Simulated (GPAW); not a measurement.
# The basis that the transmission of CO in line between two Cu chains needs, part 2 of 2

Aim: T(E), conductance and thermopower of CO in line between two Cu chains, and what cheaper settings cost in accuracy.

GPAW 26.7.0; GPAW LCAO, PAW setups; Landauer transmission from Green's functions with principal layers (ASE), zero bias.

So far, transmission at the Fermi level (one spin): step 2 (double-zeta polarised basis, PBE, GPAW) 0.0411; step 3 (basis szp(dzp), PBE, GPAW) 0.0476; step 4 (basis sz(dzp), PBE, GPAW) 0.0576; step 5 (RPBE) 0.0410.

## 9. Mixing 0.02

Mixing changes the road to self-consistency, not its end. The mixing history changes the road to self-consistency, not its end.

The input, run.py:

```python
import json
import numpy as np
from ase import Atoms
from ase.transport.calculators import TransportCalculator
from gpaw import GPAW, FermiDirac
from gpaw.lcao.tools import get_lcao_hamiltonian
from scipy.linalg import eigh

# The junction with lead layers at both ends, along the third cell vector
device = Atoms(
    ['Cu', 'Cu', 'Cu', 'Cu', 'Cu', 'C', 'O', 'Cu', 'Cu', 'Cu', 'Cu', 'Cu'],
    positions=[
        [4.50000, 4.50000, 1.15000],
        [4.50000, 4.50000, 3.45000],
        [4.50000, 4.50000, 5.75000],
        [4.50000, 4.50000, 8.05000],
        [4.50000, 4.50000, 10.35000],
        [4.50000, 4.50000, 12.08150],
        [4.50000, 4.50000, 13.24150],
        [4.50000, 4.50000, 14.86290],
        [4.50000, 4.50000, 17.16290],
        [4.50000, 4.50000, 19.46290],
        [4.50000, 4.50000, 21.76290],
        [4.50000, 4.50000, 24.06290]],
    cell=[[9.0, 0.0, 0.0], [0.0, 9.0, 0.0], [0.0, 0.0, 25.2129]],
    pbc=True)

# One principal layer of the lead: the first 3 atoms of the device
lead = Atoms(
    ['Cu', 'Cu', 'Cu'],
    positions=[
        [4.50000, 4.50000, 1.15000],
        [4.50000, 4.50000, 3.45000],
        [4.50000, 4.50000, 5.75000]],
    cell=[[9.0, 0.0, 0.0], [0.0, 9.0, 0.0], [0.0, 0.0, 6.9]],
    pbc=True)

settings = dict(mode='lcao', basis='dzp', xc='PBE', h=0.18,
                occupations=FermiDirac(0.1), maxiter=250,
                mixer=dict(beta=0.02, nmaxold=3, weight=100.0),
                convergence=dict(density=0.0001))
energies = np.arange(-2, 2 + 1e-9, 0.05)
eta = 0.0001
n1, n2 = 1, 1
# k and -k transmit alike, so half of the mesh across the current serves
mesh = [(i, j) for i in range(n1) for j in range(n2) if (i, j) <= (-i % n1, -j % n2)]
weights = np.array([1 if (i, j) == (-i % n1, -j % n2) else 2 for i, j in mesh]) / (n1 * n2)

# [... helper functions left out ...]
fermi_lead = ground_state(lead, (1, 1, 16), 'lead.txt')
fermi_device = ground_state(device, (1, 1, 3), 'device.txt')
# [... loop over the mesh left out, but for ...]
        # Shift the lead onto the potential of the device's first layer
        shift = ((H[:, 0, 0] - H0[:, 0, 0]) / S0[0, 0]).real.mean()
# [...]
kT = 8.617333e-5 * 300
bias = [0.1, 0.2, 0.5, 1.0, 1.5, 2.0]
# [... integrals and printing left out ...]
```

Started as:

```bash
$ OMP_NUM_THREADS=1 OPENBLAS_NUM_THREADS=1 python run.py
```

The job ended after 2.2 min (1 thread of Intel Xeon Platinum 8375C at 2.90GHz (Ice Lake), shared host; peak memory 1.1 GiB).

Numbers from this step:

```
conductance                                    : 0.04141 G₀
largest coupling past the next principal layer : 4.59e-5 eV
largest misfit of the first principal layer    : 0.09403 eV
shift that aligns the lead                     : -0.01008 eV
transmission at the Fermi level (one spin)     : 0.04117
```

One spin. Transmission, zone mean against energy, zero at the Fermi level:

energy (eV), transmission, zone mean and a bar:
```
    -2.00      0.003 
    -1.90      0.004 
    -1.80      0.006 #
    -1.70      0.010 ##
    -1.55      0.030 ########
    -1.45      0.044 ############
    -1.35      0.050 ##############
    -1.25      0.069 ###################
    -1.15      0.072 ####################
    -1.05      0.073 #####################
    -0.90      0.083 #######################
    -0.80      0.091 ##########################
    -0.70      0.100 ############################
    -0.65      0.106 ##############################
    -0.60      0.100 ############################
    -0.50      0.105 ##############################
    -0.40      0.101 #############################
    -0.25      0.091 ##########################
    -0.15      0.056 ################
    -0.05      0.043 ############
     0.00      0.041 ###########
     0.05      0.040 ###########
     0.15      0.038 ##########
     0.25      0.036 ##########
     0.40      0.035 #########
     0.50      0.034 #########
     0.60      0.033 #########
     0.70      0.032 #########
     0.80      0.032 #########
     0.90      0.031 ########
     1.05      0.031 ########
     1.15      0.030 ########
     1.25      0.030 ########
     1.35      0.029 ########
     1.45      0.029 ########
     1.55      0.029 ########
     1.70      0.028 #######
     1.80      0.028 #######
     1.90      0.028 #######
     2.00      0.027 #######
```

Not self-consistent under bias; the bias window is split evenly. The current through one cell, from the zero-bias transmission by bias:

| bias (V) | current through one cell, from the zero-bias transmission (μA) |
| --- | --- |
| 0.100 | 0.322 |
| 0.200 | 0.652 |
| 0.500 | 1.90 |
| 1.000 | 4.48 |
| 1.500 | 7.09 |
| 2.000 | 9.34 |

Transmission of the three most open eigenchannels against energy, zero at the Fermi level:

| energy (eV) | channel 1 | channel 2 = channel 3 |
| --- | --- | --- |
| -2.00 | 0.00259 | 0 |
| -1.85 | 0.00520 | 0 |
| -1.70 | 0.00854 | 7.1e-4 |
| -1.60 | 0.0113 | 0.00543 |
| -1.45 | 0.0167 | 0.0134 |
| -1.30 | 0.0271 | 0.0144 |
| -1.15 | 0.0389 | 0.0167 |
| -1.05 | 0.0345 | 0.0194 |
| -0.90 | 0.0330 | 0.0248 |
| -0.75 | 0.0364 | 0.0297 |
| -0.60 | 0.0436 | 0.0281 |
| -0.50 | 0.0476 | 0.0285 |
| -0.35 | 0.0470 | 0.0246 |
| -0.20 | 0.0486 | 0.0203 |
| -0.05 | 0.0426 | 3.5e-12 |
| 0.00 | 0.0412 | 0 |
| 0.05 | 0.0399 | 0 |
| 0.20 | 0.0372 | 0 |
| 0.35 | 0.0353 | 0 |
| 0.50 | 0.0339 | 0 |
| 0.60 | 0.0331 | 0 |
| 0.75 | 0.0320 | 0 |
| 0.90 | 0.0313 | 0 |
| 1.05 | 0.0306 | 0 |
| 1.15 | 0.0301 | 0 |
| 1.30 | 0.0295 | 0 |
| 1.45 | 0.0290 | 0 |
| 1.60 | 0.0285 | 0 |
| 1.70 | 0.0282 | 0 |
| 1.85 | 0.0277 | 0 |
| 2.00 | 0.0273 | 0 |

The conductance equals that of the dzp run to 0.2 %.

## 10. Summary of results

* conductance: 0.0413 G₀
* transmission at the Fermi level, mean of the spins: 0.0411

What this shows: In the dzp basis the junction conducts 0.0413 G₀ at 300 K, with T = 0.0411 a spin at the Fermi level; no smaller basis tried comes within 10 % of that conductance. Measured against the first run (dzp), the nearest curve is that of dzp-RPBE (r.m.s. 0.0013) and the farthest that of sz (0.026). Over the compared runs wall time goes from 62 s (sz) to 75 s (dzp-RPBE), on a shared host. The geometry was built from estimated bond lengths and not relaxed, so the numbers describe this model structure. An evenly spaced straight chain is an idealisation: free chains tend to dimerise, zigzag or, where a band edge lies near the Fermi level, turn magnetic. The currents use the zero-bias T(E) throughout, which holds only while the bias is small against the distance to the nearest feature. The thermopower isn't quoted: it samples T(E) farther from the Fermi level than the conductance does, and the energy grid wasn't tested for it.

[Logs are printed without paths, hosts, clocks, repeated set-up lines and the standing remarks that a program may print on its own settings, such as how far it seeks lower states.]

[Hosts, paths, dates, database ids (printed as entryN), source tags and the programs' standing remarks are cut or masked in the printed files.]
